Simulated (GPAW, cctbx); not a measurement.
# YN under hydrostatic strain (PBE): the mean inner potential

Strain changes the phase that electron holography measures. Question: does V₀ of YN scale with the atom density n, as it must for free atoms?

YN (Fm-3m, 8 atoms in the cube) is run at 7 fixed lattice constants; settings at the smallest: PBE, 600 eV, 8×8×8 k-points, Fermi–Dirac width 0.02 eV. All densities: GPAW, PBE, all-electron density rebuilt from PAW, static atoms, no spin–orbit coupling; “free” means superposed spherical PBE atoms. V₀ of the crystal comes from an unrelaxed slab of 16 atoms, normal [001] (PBE, 500 eV, 4×4×1 k-points, Fermi–Dirac width 0.02 eV).

```csv
a (Å),n (atoms per 100 Å³),V₀ free (V),V₀ crystal (V)
4.7040,7.686,26.49,18.86
4.7775,7.336,25.28,18.12
4.8412,7.051,24.30,17.50
4.9000,6.800,23.43,16.95
4.9637,6.541,22.54,16.38
5.0960,6.045,20.83,15.26
```

**Problem.** Fit V₀ of the crystal against n and predict it at a = 5.0274 Å.

Take x = n − 6.8. Least squares by hand for V₀ = A + B·x, n = 6: Σx = 0.6590, Σy = 103.070, Σx² = 1.77240, Σxy = 15.051. B = (nΣxy − ΣxΣy)/(nΣx² − (Σx)²) = 2.194, A = (Σy − BΣx)/n = 16.937. Residuals: -0.02, +0.01, +0.01, +0.01, +0.01, -0.02 V.

At x = -0.504 the line gives 15.83 V.

The withheld run gives 15.83 V: the line misses by 0.00 V, on a range of 3.60 V across the series. Its full row: a (Å) 5.0274, n (atoms per 100 Å³) 6.296, V₀ free (V) 21.70, V₀ crystal (V) 15.83.

Free atoms give V₀ ∝ n exactly (3.446 V per unit of n). The crystal follows n^0.88, more slowly: compression draws the valence density in, which takes back part of the gain. Bonding and surfaces lower V₀ by 27 % at the largest cell and 29 % at the smallest. The slab's surface dipoles are part of these values.

Wall times in the study that this comes from, which may hold more runs than are used here (YN), on shared hosts:

| program | run | level | atoms | k-mesh | cutoff | hardware | runs | wall time |
| --- | --- | --- | --- | --- | --- | --- | --- | --- |
| GPAW | SCF and density | PBE | 2 | 8×8×8 | 600 eV | 4 MPI ranks of Arm Neoverse N1 | 7 | 9.8 to 14 s each |
| cctbx | structure factors | – | – | – | – | 1 thread of Arm Neoverse N1 | 7 | 0.41 to 0.61 s each |
| GPAW | slab of the crystal | PBE | – | 4×4×1 | 500 eV | 4 MPI ranks of Arm Neoverse N1 | 7 | 100 s to 3 min each |

Each time is that of one step. Some steps read the files of earlier runs, which need not all be listed here.

[Logs are printed without paths, hosts, clocks, repeated set-up lines and the standing remarks that a program may print on its own settings, such as how far it seeks lower states.]
